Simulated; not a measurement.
## Pd(100) / 5.0 Å / 7 layers Pt(100) / 4.5 Å / Pd(100): current against voltage

Aim: the current through Pd(100) / 5.0 Å / 7 layers Pt(100) / 4.5 Å / Pd(100) against voltage, with the density solved under bias.

Program: an electronic-structure code. Level of theory: plane-wave DFT, PBE, PAW files; density and current solved under bias between two reservoirs (Landauer), atoms on ideal sites; PAW set soft_1. Results are calculated unless marked as measured.

### 1. The starting structure

The cell holds 33 atoms: 26 Pd and 7 Pt. Its edges and angles: a = 2.751 Å, b = 2.751 Å, c = 82.137 Å, α = 90.0°, β = 90.0°, γ = 90.0°. It derives from Pd and Pt. Regions: left lead, 13 atoms (13 Pd); right lead, 13 atoms (13 Pd); film, 7 atoms (7 Pt). Vacuum lies along c.

### 2. With a voltage probe of 50 meV

The density is solved on a 7×7 mesh with one point along the slab's normal, since vacuum closes the cell; the transmission takes a finer 14×14 mesh, because tunnelling weighs small parts of the zone. The current is taken at 300 K, and the energy step of 0.036 eV resolves that Fermi function; the density is filled with the wider smearing of 0.1 eV, which the coarser mesh needs. The outer part of each lead acts as a reservoir. The middle film gets a voltage probe: a level width of 0.05 eV and a Fermi level of its own, at which no net current enters it.

input.yaml reads:

```yaml
crystal:
  lattice:
    - [2.7505039575, 0.0, 0.0]
    - [0.0, 2.7505039575, 0.0]
    - [0.0, 0.0, 82.1373757705]
  atoms:
    - { symbol: Pd, position: [0.0, 0.0, 0.0852230782] }
    - { symbol: Pd, position: [0.5, 0.5, 0.1089017018] }
    - { symbol: Pd, position: [0.0, 0.0, 0.1325803253] }
    - { symbol: Pd, position: [0.5, 0.5, 0.1562589489] }
    - { symbol: Pd, position: [0.0, 0.0, 0.1799375724] }
    - { symbol: Pd, position: [0.5, 0.5, 0.203616196] }
    - { symbol: Pd, position: [0.0, 0.0, 0.2272948195] }
    - { symbol: Pd, position: [0.5, 0.5, 0.250973443] }
    - { symbol: Pd, position: [0.0, 0.0, 0.2746520666] }
    - { symbol: Pd, position: [0.5, 0.5, 0.2983306901] }
    - { symbol: Pd, position: [0.0, 0.0, 0.3220093137] }
    - { symbol: Pd, position: [0.5, 0.5, 0.3456879372] }
    - { symbol: Pd, position: [0.0, 0.0, 0.3693665608] }
    - { symbol: Pt, position: [0.5, 0.5, 0.4302401881] }
    - { symbol: Pt, position: [0.0, 0.0, 0.4545080192] }
    - { symbol: Pt, position: [0.5, 0.5, 0.4787758503] }
    - { symbol: Pt, position: [0.0, 0.0, 0.5030436814] }
    - { symbol: Pt, position: [0.5, 0.5, 0.5273115125] }
    - { symbol: Pt, position: [0.0, 0.0, 0.5515793436] }
    - { symbol: Pt, position: [0.5, 0.5, 0.5758471746] }
    - { symbol: Pd, position: [0.0, 0.0, 0.6306334392] }
    - { symbol: Pd, position: [0.5, 0.5, 0.6543120628] }
    - { symbol: Pd, position: [0.0, 0.0, 0.6779906863] }
    - { symbol: Pd, position: [0.5, 0.5, 0.7016693099] }
    - { symbol: Pd, position: [0.0, 0.0, 0.7253479334] }
    - { symbol: Pd, position: [0.5, 0.5, 0.749026557] }
    - { symbol: Pd, position: [0.0, 0.0, 0.7727051805] }
    - { symbol: Pd, position: [0.5, 0.5, 0.796383804] }
    - { symbol: Pd, position: [0.0, 0.0, 0.8200624276] }
    - { symbol: Pd, position: [0.5, 0.5, 0.8437410511] }
    - { symbol: Pd, position: [0.0, 0.0, 0.8674196747] }
    - { symbol: Pd, position: [0.5, 0.5, 0.8910982982] }
    - { symbol: Pd, position: [0.0, 0.0, 0.9147769218] }
kpoints:
  mp_grid: { grid: [7, 7, 1] }
hamiltonian:
  xc: pbe
  pseudopotentials: { kind: paw, paw: { folder: soft_1 } }
scf:
  occupations: { method: fermi_dirac, width: 0.1 }
  max_iter: 80
output:
  current_voltage:
    leads: [[5, 7], [25, 27]]
    bias: [0.5]
    kmesh: [14, 14]
    de: 0.036
    electrode_ends: [12, 20]
    voltage_probe: { sites: [13, 19], broadening: 0.05 }
  write_potential: true
  write_density: true
  volumetric_format: npy
```

Command:

```bash
> dft run input.yaml --threads 4 --pin off --max-ram 15360MiB --backend cpu --events-out ev --progress --plain --runs-dir out
```

Numbers of over 12 decimals in the logs are rounded to 6 here.

What it wrote:

```text
Engine: dft, aarch64-unknown-linux-gnu
Pseudopotentials: kind: paw
Pseudopotential: Pd, paw, valence charge 18, recommended cutoff 420 eV (normal), soft_1/Pd.paw
Pseudopotential: Pt, paw, valence charge 18, recommended cutoff 420 eV (normal), soft_1/Pt.paw
Functional definition: PBE
  parameter kappa = 0.804
  parameter beta = 0.066725
  exchange = pbe_x(kappa = kappa, mu = beta*pi^2/3)
  correlation = pbe_c(beta = beta)
Crystal: 33 atoms, lattice volume = 621.392 Å³
Basis set: ecut = 420 eV, 12375 PW (Γ)
Bands: 357, of which v1, the nominal top of the filled ones, is band 297 counted from 1 (296 counted from 0)
Symmetry: 8 space group operations
Space group: P4mm (ITA 99), of the structure as read, at distance tolerance 8.5e-5 Å
k-points: 10 of 49
Non-local potential: Pd, projectors of the file, l = 0: 2, l = 1: 2, l = 2: 2, l = 3: 1
Non-local potential: Pt, projectors of the file, l = 0: 3, l = 1: 2, l = 2: 2, l = 3: 1
PAW form: soft (Blöchl's): semilocal exchange-correlation on the pseudo side does not see the compensation charge
PAW one-centre angular grid: Pd, 590 points (default); XC on 64 Gauss nodes
PAW one-centre angular grid: Pt, 590 points (default); XC on 64 Gauss nodes
Initial wavefunctions: pseudopotential atomic-orbital guess
Functional: x = pbe(κ = 0.804, μ = 0.219515), c = pbe(β = 0.066725)
SCF iter   1: F=—  HF=-269003.074949 eV  |F-HF|=—  |Δ(HF+E_count)|=         —  Δρ=1.57e-1  dr2=6.23e3  ethr=3.10e-3  ⟨swp⟩=6.0  Hψ=12976  notcnv=0  defer=74
preconditioner: auto → LDOS  [metal: Δε(μ)=0.010 eV  Ē_g=7.696 eV  σ=0.100 eV  W_gap=0.02  n_scr=226 (ndim 8)  ℏωp=27.1 eV  f_vac=0.193  D(μ)=53.85/eV (n_scr^D=678)  β→1.0]
SCF iter   2: F=—  HF=-269149.279678 eV  |F-HF|=—  |Δ(HF+E_count)|=    1.46e2  Δρ=3.04e-1  dr2=8.99e4  ethr=3.10e-3  ⟨swp⟩=3.1  Hψ=9247  notcnv=0  defer=285  recentre
SCF iter   3: F=—  HF=-268969.431757 eV  |F-HF|=—  |Δ(HF+E_count)|=    1.80e2  Δρ=6.95e-2  dr2=7.54e2  ethr=3.10e-3  ⟨swp⟩=3.3  Hψ=8649  notcnv=0  defer=275
SCF iter   4: F=—  HF=-268965.739431 eV  |F-HF|=—  |Δ(HF+E_count)|=    3.69e0  Δρ=3.89e-2  dr2=1.07e3  ethr=3.10e-3  ⟨swp⟩=2.0  Hψ=5611  notcnv=0  defer=322
SCF iter   5: F=—  HF=-268965.803618 eV  |F-HF|=—  |Δ(HF+E_count)|=   6.42e-2  Δρ=3.25e-2  dr2=4.82e2  ethr=3.10e-3  ⟨swp⟩=2.0  Hψ=4246  notcnv=0  defer=323
SCF iter   6: F=—  HF=-268965.640946 eV  |F-HF|=—  |Δ(HF+E_count)|=   1.63e-1  Δρ=3.03e-2  dr2=5.38e2  ethr=3.10e-3  ⟨swp⟩=1.0  Hψ=3239  notcnv=0  defer=323
SCF iter   7: F=—  HF=-268965.128486 eV  |F-HF|=—  |Δ(HF+E_count)|=   5.12e-1  Δρ=1.63e-2  dr2=2.00e2  ethr=3.10e-3  ⟨swp⟩=1.4  Hψ=3248  notcnv=0  defer=323
SCF iter   8: F=—  HF=-268964.949358 eV  |F-HF|=—  |Δ(HF+E_count)|=   1.79e-1  Δρ=4.41e-3  dr2=6.78e0  ethr=3.10e-3  ⟨swp⟩=1.2  Hψ=4115  notcnv=0  defer=325
SCF iter   9: F=—  HF=-268964.945019 eV  |F-HF|=—  |Δ(HF+E_count)|=   4.34e-3  Δρ=3.90e-3  dr2=1.38e1  ethr=1.14e-3  ⟨swp⟩=1.2  Hψ=3362  notcnv=0  defer=332
SCF iter  10: F=—  HF=-268964.936714 eV  |F-HF|=—  |Δ(HF+E_count)|=   8.31e-3  Δρ=7.26e-4  dr2=1.33e-1  ethr=1.14e-3  ⟨swp⟩=1.5  Hψ=3245  notcnv=0  defer=332
SCF iter  11: F=—  HF=-268964.927538 eV  |F-HF|=—  |Δ(HF+E_count)|=   9.18e-3  Δρ=3.59e-4  dr2=1.20e-2  ethr=2.23e-5  ⟨swp⟩=2.0  Hψ=4738  notcnv=0  defer=332
SCF iter  12: F=—  HF=-268964.927429 eV  |F-HF|=—  |Δ(HF+E_count)|=   1.09e-4  Δρ=1.48e-4  dr2=7.29e-3  ethr=2.03e-6  ⟨swp⟩=1.6  Hψ=4114  notcnv=0  defer=332
SCF iter  13: F=—  HF=-268964.927418 eV  |F-HF|=—  |Δ(HF+E_count)|=   1.13e-5  Δρ=9.34e-5  dr2=3.42e-3  ethr=1.23e-6  ⟨swp⟩=1.1  Hψ=3235  notcnv=0  defer=332
SCF iter  14: F=—  HF=-268964.927409 eV  |F-HF|=—  |Δ(HF+E_count)|=   8.77e-6  Δρ=3.53e-5  dr2=5.92e-4  ethr=5.76e-7  ⟨swp⟩=1.2  Hψ=3362  notcnv=0  defer=332
SCF iter  15: F=—  HF=-268964.927433 eV  |F-HF|=—  |Δ(HF+E_count)|=   2.42e-5  Δρ=1.06e-5  dr2=4.33e-6  ethr=9.96e-8  ⟨swp⟩=1.3  Hψ=3591  notcnv=0  defer=332
SCF iter  16: F=—  HF=-268964.927425 eV  |F-HF|=—  |Δ(HF+E_count)|=   8.56e-6  Δρ=5.18e-6  dr2=9.06e-7  ethr=7.29e-10  ⟨swp⟩=2.0  Hψ=4738  notcnv=0  defer=332
SCF iter  17: F=—  HF=-268964.927425 eV  |F-HF|=—  |Δ(HF+E_count)|=   7.97e-9  Δρ=2.29e-6  dr2=1.04e-7  ethr=1.53e-10  ⟨swp⟩=1.6  Hψ=3616  notcnv=0  defer=332
SCF iter  18: F=-268964.927425 eV  HF=-268964.927425 eV  |F-HF|=2.59e-8  |Δ(HF+E_count)|=   1.51e-9  Δρ=1.10e-6  dr2=2.81e-8  ethr=1.68e-11  ⟨swp⟩=12.1  Hψ=12618  notcnv=0
SCF 1 converged in 18 iterations: F = -268964.927425 eV  dr2 = 2.81e-8
  greatest PAW one-centre occupation: 1.000 electrons in one spin orbital (limit 2), on the Pt atom at site 15 (counted from 0), in its partial waves of l = 0
bias +0 V, iteration  1: dr2 5.84e-1 eV, mean Fermi level 15.0104 eV
bias +0 V, iteration  2: dr2 1.75e-2 eV, mean Fermi level 15.0065 eV
bias +0 V, iteration  3: dr2 1.21e-2 eV, mean Fermi level 15.0125 eV
bias +0 V, iteration  4: dr2 1.98e-3 eV, mean Fermi level 15.0094 eV
bias +0 V, iteration  5: dr2 1.59e-4 eV, mean Fermi level 15.0100 eV
bias +0 V, iteration  6: dr2 5.85e-5 eV, mean Fermi level 15.0101 eV
bias +0 V, iteration  7: dr2 2.51e-5 eV, mean Fermi level 15.0100 eV
bias +0 V, iteration  8: dr2 1.39e-6 eV, mean Fermi level 15.0099 eV
bias +0 V, iteration  9: dr2 7.21e-7 eV, mean Fermi level 15.0100 eV
bias +0 V, iteration 10: dr2 5.50e-8 eV, mean Fermi level 15.0100 eV
transmission: 249 of 2484 steps passed
transmission: 497 of 2484 steps passed
[...]
transmission: 2484 of 2484 steps passed
bias +0.5 V, iteration  1: dr2 3.75e3 eV, mean Fermi level 15.0942 eV
bias +0.5 V, iteration  2: dr2 1.06e3 eV, mean Fermi level 15.0336 eV
bias +0.5 V, iteration  3: dr2 2.33e1 eV, mean Fermi level 15.0407 eV
bias +0.5 V, iteration  4: dr2 6.70e0 eV, mean Fermi level 15.0331 eV
bias +0.5 V, iteration  5: dr2 4.40e-1 eV, mean Fermi level 15.0332 eV
bias +0.5 V, iteration  6: dr2 6.00e-2 eV, mean Fermi level 15.0326 eV
bias +0.5 V, iteration  7: dr2 3.92e-2 eV, mean Fermi level 15.0327 eV
bias +0.5 V, iteration  8: dr2 1.06e-3 eV, mean Fermi level 15.0327 eV
bias +0.5 V, iteration  9: dr2 1.54e-3 eV, mean Fermi level 15.0328 eV
bias +0.5 V, iteration 10: dr2 2.73e-5 eV, mean Fermi level 15.0329 eV
bias +0.5 V, iteration 11: dr2 1.55e-5 eV, mean Fermi level 15.0328 eV
bias +0.5 V, iteration 12: dr2 9.33e-6 eV, mean Fermi level 15.0328 eV
bias +0.5 V, iteration 13: dr2 1.67e-6 eV, mean Fermi level 15.0328 eV
bias +0.5 V, iteration 14: dr2 7.22e-7 eV, mean Fermi level 15.0328 eV
bias +0.5 V, iteration 15: dr2 3.93e-8 eV, mean Fermi level 15.0328 eV
transmission: 249 of 2484 steps passed
transmission: 497 of 2484 steps passed
[...]
transmission: 2484 of 2484 steps passed
WARN: The output density's exchange-correlation potential varies sharply where the density is thin. Do not read a vacuum level from v_tot or v_xc, or from such a field of the output density. On a cell that repeats whose density bears no net charge and no dipole along the vacuum's axis use v_es (v_loc + v_h of the components); under efield.dipole_correction with no amplitude use v_es + v_field, which holds any externa [...]
SCF converged after 18 iterations
Free energy (F): -268964.927425 eV
Harris-Foulkes:  -268964.927425 eV  (|F-HF|=2.59e-8)
Internal energy: -268962.856432 eV  (E = F + TS)
E sigma→0 (E₀):  -268963.891928 eV
Entropy (-TS):   -2.070993 eV (-62.757 meV/atom)
Fermi energy:    15.006542 eV
--- Per-component energies (eV) ---
  E_band       = -7706.851928
  E_kinetic    = 15848.078221
  E_local      = -926400.516368  (includes V_loc(G=0)·N_el)
  E_nonlocal   = 11068.292547
  E_hartree    = 455773.588780
  E_xc         = -5225.093642
  E_vxc        = -6450.378415  (∫ρ·V_xc dr)
  E_paw        = -165472.141406  (= ΣΔE_a)
  E_vpaw       = -13319.594410  (= ΣTr[D̂ρ^β])
  E_aug_tail   = 0.014415  (compensation charges beyond the density's cutoff)
  E_ewald      = 345444.921022
  E_smearing   = -2.070993  (= −TS)
  E_closure    = 0.000000  (closes the sum)
  Σ components = -268964.927425   (vs F -268964.927425, Δ=0.00e0)
--- Band table (eV; the first three rows and the last of 10) ---
  k-point 0: bands = [... 293 lower, 14.6641, 14.7814, 14.7815, 14.7887, 14.8702, 14.8703, 14.9208, 14.9208, ... 56 higher]
  k-point 1: bands = [... 293 lower, 14.4457, 14.6039, 14.6042, 14.6049, 14.6689, 14.6797, 14.6801, 14.7707, ... 56 higher]
  k-point 2: bands = [... 293 lower, 14.5963, 14.6008, 14.7405, 14.7407, 14.7923, 14.7926, 14.8066, 14.8713, ... 56 higher]
  k-point 9: bands = [... 293 lower, 15.3587, 15.3593, 15.6707, 15.7161, 16.4821, 17.4480, 17.4481, 17.9549, ... 56 higher]
--- Current–voltage curve ---
  leads      : [5, 7] from 7.00 to 30.34 and [25, 27] from 51.80 to 75.14 Å, reservoirs outside 21.85 and 60.29
  electrodes : end at 30.34 and 51.80 Å
  density    : 397 bands, filled at a thermal energy of 1.000e-1 eV; current at 300 K
  bias (V)   current (A)   every other point   every other energy   edges, levels   drop (V)   electrons moved   misfit (meV)   iterations
        +0      0.0000e0            0.0000e0             0.0000e0        0.0000e0     +0.000            0.00e0           45.1   10
      +0.5     1.5598e-6           8.5195e-7            1.5502e-6       6.5884e-9     +0.496           6.55e-3           45.9   15
  At 0 V the conductance is 2.5789e-6 S, 3.4088e13 S/m².
```

The job ended after 20 min (4 threads of Arm Neoverse V1, shared host; peak memory 5.5 GiB; 71 min of CPU time).

In the SCF lines HF is the Harris–Foulkes energy and dr2 the Hartree energy of the density residual, in eV; the loop may stop once dr2 is under the threshold and the program's other checks hold. Hψ counts applications of the Hamiltonian.

This step gave:

* free energy: -268964.9274 eV
* energy at zero smearing: -268963.8919 eV
* Fermi energy: 15.01 eV
* conductance at 0 V: 3.41e13 S/m²
* conductance at 0 V per cell: 0.03328 G₀
* current at 0.5 V: 1.56e-6 A
* voltage drop at 0.5 V: 0.4961 V
* cell area: 7.565 Å²
* I/V at the lowest positive bias, per cell: 0.04026 G₀

Cell area 7.565 Å². Table of current through one cell, I by bias:

```csv
bias (V),"current through one cell, I (μA)"
0.000,0
0.500,1.56
```

Curves for up to five of the biases; the window between the two Fermi levels is ±V/2. Transmission per spin, zone mean against energy, zero at the mean Fermi level; read off at these points:

```csv
energy (eV),0 V,0.5 V
-0.540,-,0.0267
-0.504,-,0.0215
-0.432,-,0.0180
-0.396,-,0.0190
-0.324,-,0.0125
-0.288,0.0165,0.0116
-0.216,0.0145,0.0135
-0.180,0.0103,0.0131
-0.144,0.0119,0.0123
-0.108,0.0136,0.0102
-0.072,0.0133,0.0106
-0.036,0.0135,0.0108
0.000,0.0116,0.0127
0.036,0.0122,0.0170
0.072,0.0109,0.0180
0.144,0.0145,0.0234
0.180,0.0173,0.0227
0.216,0.0203,0.0201
0.252,0.0228,0.0150
0.288,0.0223,0.0117
0.324,-,0.0108
0.396,-,0.0103
0.432,-,0.0109
0.504,-,0.0152
0.540,-,0.0183
```

Table of open channels of the leads at 0 V, zone mean by energy, zero at the Fermi level:

```csv
energy (eV),channels left,channels right
-0.288,2.24,2.24
-0.252,2.27,2.27
-0.216,2.51,2.51
-0.180,2.41,2.41
-0.144,2.37,2.37
-0.108,2.24,2.24
-0.072,2.09,2.09
-0.036,1.80,1.80
0.000,1.47,1.47
0.036,1.19,1.19
0.072,1.07,1.07
0.108,1.03,1.03
0.144,1.05,1.05
0.180,1.05,1.05
0.216,0.781,0.781
0.252,0.781,0.781
0.288,0.658,0.658
```

Hartree potential energy less that at 0 V, planar mean, 0.5 V against z:

```csv
z (Å),"Hartree potential energy less that at 0 V, planar mean, 0.5 V (eV)"
0.0,0.0236
2.5,0.138
5.0,0.248
7.5,0.272
10.0,0.273
12.5,0.273
15.0,0.272
17.5,0.271
20.0,0.270
22.5,0.272
25.0,0.271
27.5,0.271
30.0,0.270
32.5,0.131
35.0,-0.0951
37.5,-0.0921
40.0,-0.0938
42.5,-0.0932
45.0,-0.0943
47.5,-0.0943
50.0,-0.177
52.5,-0.223
55.0,-0.225
57.5,-0.226
60.0,-0.225
62.5,-0.225
65.0,-0.226
67.5,-0.226
70.0,-0.226
72.5,-0.227
75.0,-0.228
77.5,-0.187
80.0,-0.0744
```

The biased cycles converged, and the potential of a lead differs from one period to the next by at most 46 meV, within some hundredths of an eV as wanted.

By hand: at 0.5 V the transmission averages 0.0159 per spin between −V/2 and V/2, so I ≈ G0 T V = 7.748×10⁻⁵ S × 0.0159 × 0.5 V = 6.2e-7 A, against 1.6e-6 A from the program's sum. The listed transmission is the coherent part alone; the rest of the current passes by way of the voltage probe.

(Continued in part 2 of 2.)

[Logs are printed without paths, hosts, clocks, repeated set-up lines and the standing remarks that a program may print on its own settings, such as how far it seeks lower states.]

[Hosts, paths, dates, database ids (printed as entryN), source tags and the programs' standing remarks are cut or masked in the printed files.]
